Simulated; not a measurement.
# Surface energy of unrelaxed Rh(110) from slab total energies, and a prediction for 13 layers

The surface energies of its facets decide which faces a small rhodium catalyst particle shows, and what it gains by growing. A periodic calculation gives only the total energy of a slab, from which the bulk part must be removed. Here that is done for bulk-terminated Rh(110) with slabs of 4, 5, 6, 8 and 10 layers, and the resulting line is extended to 13 layers.

## From slab energies to a line

Suppose that a slab is thick enough to be bulk-like inside and that its two faces do not feel each other. Each added layer then costs the bulk energy $e_b$, and the two equal faces of area $A$ cost a fixed amount:

$$E(N)=2\gamma A+N e_b .$$

Subtracting a reference energy $e_{\rm ref}$ for every layer leaves

$$\Delta E(N)=2\gamma A+N\,(e_b-e_{\rm ref}).$$

The choice of $e_{\rm ref}$ changes the slope but not the intercept, so it need not be the exact bulk energy.

If $e_b$ came from a separate bulk run and were too high by $\delta$, the surface energy would come out too low by $N\delta/2A$, an error that grows with thickness. A mismatch of 10 meV a layer, for instance from different k-point sampling, would cost about 0.08 J/m² at ten layers. Taking the slope from the slabs themselves avoids this drift.

| quantity | symbol | value | unit | origin |
| --- | --- | --- | --- | --- |
| area of the surface cell (one atom a layer) | $A$ | 10.21 | Å² | from the cell |
| layers of the withheld slab | $N^*$ | 13 | – | setting of the series |
| reference energy a layer, taken off N times to keep the numbers short | $e_{\rm ref}$ | −6402.90 | eV | chosen round value near the bulk energy an atom |
| ΔE at 8 layers (from the table) | $\Delta E_{8}$ | 3276.6 | meV | computed [1] |
| ΔE at 10 layers (from the table) | $\Delta E_{10}$ | 3339.8 | meV | computed [1] |

[1] Computed: unnamed code, plane-wave DFT, PBE, built-in PAW.

Constants: $e$ = 1.6022×10⁻¹⁹ C.

The slab energies are computed with plane-wave density-functional theory and the PBE functional.

Slab energies less N e_ref; u = N less its mean, w = ΔE less its mean; the sums of the last two columns are S_xx and S_xy (computed: unnamed code, plane-wave DFT, PBE, built-in PAW):

| row | N | ΔE (meV) | u | w | u² | u·w |
| --- | --- | --- | --- | --- | --- | --- |
| 1 | 4 | 3345.9 | −2.6 | 46.26 | 6.760 | −120.276 |
| 2 | 5 | 3273.8 | −1.6 | −25.84 | 2.560 | 41.344 |
| 3 | 6 | 3262.1 | −0.6 | −37.54 | 0.360 | 22.524 |
| 4 | 8 | 3276.6 | 1.4 | −23.04 | 1.960 | −32.256 |
| 5 | 10 | 3339.8 | 3.4 | 40.16 | 11.560 | 136.544 |
| sum | 33 | 16498.2 |  |  | 23.200 | 47.880 |
| mean | 6.6 | 3299.64 |  |  |  |  |

## The fitted line

With $u=N-\bar N$ and $w=\Delta E-\overline{\Delta E}$, least squares gives the slope

$$b=\frac{S_{xy}}{S_{xx}}=\frac{47.880}{23.200}=2.064\ \text{meV a layer}$$

and the intercept

$$2\gamma A=\overline{\Delta E}-b\bar N=3299.64-2.064\times6.6=3286.02\ \text{meV}.$$

Residuals of the line, ΔE less (intercept + slope × N) (arithmetic):

| N | ΔE | line | residual |
| --- | --- | --- | --- |
| 4 | 3345.9 | 3294.28 | 51.62 |
| 5 | 3273.8 | 3296.34 | −22.54 |
| 6 | 3262.1 | 3298.40 | −36.30 |
| 8 | 3276.6 | 3302.53 | −25.93 |
| 10 | 3339.8 | 3306.66 | 33.14 |

The scatter is the root of the sum of squared residuals divided by $n-2=3$, since two constants were fitted to five points:

$$s=\sqrt{\frac{\sum r_i^2}{n-2}}=46\ \text{meV}.$$

The residuals are positive at both ends and negative in between, so they do not look like independent noise. A metal slab holds its electrons in standing waves across its thickness, and its energy can oscillate as layers are added. That, incomplete k-point sampling, and slabs too thin for a bulk-like middle are all plausible causes, which the five points alone do not separate.

## Surface energy

With $10^{-3}$ to turn meV into eV, $e$ to turn eV into joules, and $10^{20}$ Å² in a square metre,

$$\gamma=\frac{3286.02\times10^{-3}}{2\times10.21}\times(1.6022\times10^{-19})\times10^{20}=2.58\ \text{J/m}^2 .$$

For each surface atom this is

$$\gamma A=\frac{3286.02\times10^{-3}}{2}=1.64\ \text{eV}.$$

The errors of the mean and of the slope add in quadrature at $N=0$:

$$\sigma_a=s\sqrt{\frac1n+\frac{\bar N^2}{S_{xx}}}=46\sqrt{\frac15+\frac{6.6^2}{23.200}}=66.30\ \text{meV},$$

$$\sigma_\gamma=\frac{66.30\times10^{-3}}{2\times10.21}\times(1.6022\times10^{-19})\times10^{20}=0.052\ \text{J/m}^2 .$$

This formula assumes independent residuals and is therefore somewhat hopeful. The four-layer slab is also a doubtful member of the fit. On an fcc(110) face the second layer, too, lacks a neighbour, so no atom in that slab has all twelve. Repeating the fit without it lowers $\gamma$ by about 0.07 J/m². A doubt of about 0.1 J/m² is more realistic.

The value belongs to the unrelaxed surface. Letting the atoms move would lower it.

## The incremental method

The incremental method takes the bulk energy from two slabs only. The two thickest give

$$b_{\rm inc}=\frac{\Delta E_{10}-\Delta E_8}{10-8}=\frac{3339.8-3276.6}{2}=31.60\ \text{meV a layer},$$

$$\Delta E_{10}-10\,b_{\rm inc}=3339.8-10\times31.60=3024\ \text{meV},$$

$$\gamma_{\rm inc}=\frac{3024\times10^{-3}}{2\times10.21}\times(1.6022\times10^{-19})\times10^{20}=2.37\ \text{J/m}^2 .$$

This is 0.21 J/m² below the line's value. For slabs one layer apart, an error in their energy difference enters $2\gamma A$ multiplied by $N$. Here the slabs are two layers apart, so the factor is $10/2=5$. Written out, the intercept is $5\Delta E_8-4\Delta E_{10}$, and independent scatter $s$ in each slab becomes $\sqrt{5^2+4^2}\,s$, or about 0.3 eV. The actual shift of the intercept, about 0.26 eV, is of that size.

Nor has the increment settled. Between successive slabs of the fit it runs from about −72 through −12 and 7 to 32 meV a layer. From the fitted slabs alone one cannot tell how much of the last increment belongs to the bulk and how much is irregularity.

## Thirteen layers

The line gives

$$\Delta E^*=3286.02+2.064\times13=3312.9\ \text{meV}.$$

The error of a prediction includes the new slab's own departure from the line, which supplies the 1 under the root:

$$\sigma_{\rm pred}=s\sqrt{1+\frac1n+\frac{(N^*-\bar N)^2}{S_{xx}}}=46\sqrt{1+\frac15+\frac{(13-6.6)^2}{23.200}}=79\ \text{meV}.$$

A thinner slab, left out of the fit, shows how the line fares outside its range.

Further members of the series, neither fitted nor withheld (too thin for a bulk-like middle) (computed: unnamed code, plane-wave DFT, PBE, built-in PAW):

| N | ΔE (meV) | ΔE less the line (meV) |
| --- | --- | --- |
| 3 | 3187.3 | −104.9 |

The three-layer slab misses by more than twice $s$. It is too thin to test the bulk-like assumption fairly, but it also shows that the curve through the fitted points is not a simple parabola that could be safely extended.

Three considerations set the error bar:

- With only three degrees of freedom, the usual two-in-three range is about 1.2 times the standard error, or some 95 meV.
- Omitting the four-layer slab raises the prediction by about 50 meV.
- Continuing the last increment raises it by about 120 meV. If the irregularity dies out with thickness, the thick slabs deserve more weight, so a miss is more likely to be upward.

None of these supplies a reliable correction, so the line's value stands.

**Committed value:** $\Delta E(13)=3313\pm100$ meV, relative to $13\,e_{\rm ref}$, with the bar meant as a two-in-three range.

## The bar held, but the slope was poor

| quantity | model | reference value | unit | model less reference |
| --- | --- | --- | --- | --- |
| ΔE of the slab of 13 layers | 3312.9 | 3400.1 (a) | meV | −87 |

(a) Full calculation of the withheld slab, by the program, plane-wave DFT, PBE, built-in PAW.

The full calculation lies 87 meV above the estimate, inside the bar of 100 meV but near its edge. That is a success for the bar rather than for the line. The miss slightly exceeds the whole spread of the five fitted energies, about 84 meV, and repeating the ten-layer energy unchanged would have missed by less: 3400.1 − 3339.8 = 60.3 meV.

The largest identifiable cause is the four-layer slab. It has no bulk-like middle, yet it was kept in the fit, where its high energy flattened the line. Leaving it out would have raised the prediction by about 50 meV, more than half the miss. Leaving out the five-layer slab as well brings the line to within about 10 meV of the full calculation, which points to slabs that were too thin as the main cause. With only three slabs left in that fit, so close an agreement may be partly luck. The series also contains slabs thinner than three layers, which I did not list above. They miss the line by even more than the three-layer slab does, and not all on the same side, so the thin end of the series is irregular. How far standing waves or k-point sampling cause this, the series cannot tell, since all slabs share one k-point mesh. The reference uses the same functional and the same unrelaxed geometry, so neither explains the miss.

The new slab also casts doubt on the surface energy. $\Delta E$ rises by (3400.1 − 3276.6) / 5 = 24.7 meV a layer from 8 to 13 layers, and by (3400.1 − 3339.8) / 3 = 20.1 from 10 to 13, against the fitted 2.064. Carried back to $N=0$, the first slope gives an intercept of 3276.6 − 8 × 24.7 = 3079.0 meV and $\gamma$ = 2.58 × 3079.0 / 3286.02 = 2.42 J/m². The second gives 3339.8 − 10 × 20.1 = 3138.8 meV and 2.58 × 3138.8 / 3286.02 = 2.46 J/m². Both are two-slab estimates, and each shares a slab with the incremental one. The first lies nearer the incremental value of 2.37 J/m², the second about midway between that and the line's 2.58 J/m². The line's value is therefore probably too high, but the incremental value is not confirmed: its slope of 31.60 meV a layer did not persist beyond ten layers. The doubt of 0.1 J/m² given above for $\gamma$ was probably too small; 0.2 J/m² is fairer. A better fit would start at a greater thickness and include more thick slabs, of both odd and even layer number.

## What the surface energy can be used for

For a real rhodium surface, two further errors enter, with opposite signs. PBE tends to understate the surface energies of metals, while holding the atoms on bulk sites overstates the computed value, noticeably so on an open face such as (110). Their cancellation cannot be relied on. The slabs were also built with the measured lattice constant of rhodium, not the one PBE itself prefers, and are therefore slightly strained. The effect on $\gamma$ should be small beside 0.2 J/m², but it was not computed. The energies are extrapolated to zero smearing of the electron occupations; using the free energies at the actual smearing instead would change $\gamma$ by less than that doubt. Finally, every run gave a warning that the exchange-correlation potential is rough where the electron density is thin, as it is outside the surface. What this does to $\gamma$ was not tested.

A rough estimate of the energy a catalyst particle gains by growing can bear an error of 10 per cent. The doubt of 0.2 J/m² alone takes up most of that, 0.2 / 2.58 = 0.08 or 8 per cent, before the errors of PBE and of the fixed atoms are counted. The present value thus gives a first idea of that energy, but does not guarantee it to 10 per cent. Particle shape is more demanding, because it depends on the ratios of the facet energies, and the low-index faces of an fcc metal often differ by only about 10 per cent. To decide whether (110) facets appear at all, $\gamma$ should be good to a few per cent, with every face relaxed and treated alike. The present value cannot settle that question.

Wall times in the study that this comes from, which may hold more runs than are used here (SCF, PBE, Rh, k-mesh 11×15×1, cutoff 420 eV), all on 2 threads of Arm Neoverse N1, shared host:

| atoms | wall time |
| --- | --- |
| 1 | 16 s |
| 2 | 27 s |
| 3 | 44 s |
| 4 | 56 s |
| 5 | 74 s |
| 6 | 2.6 min |
| 8 | 4.5 min |
| 10 | 5.1 min |
| 13 | 7 min |
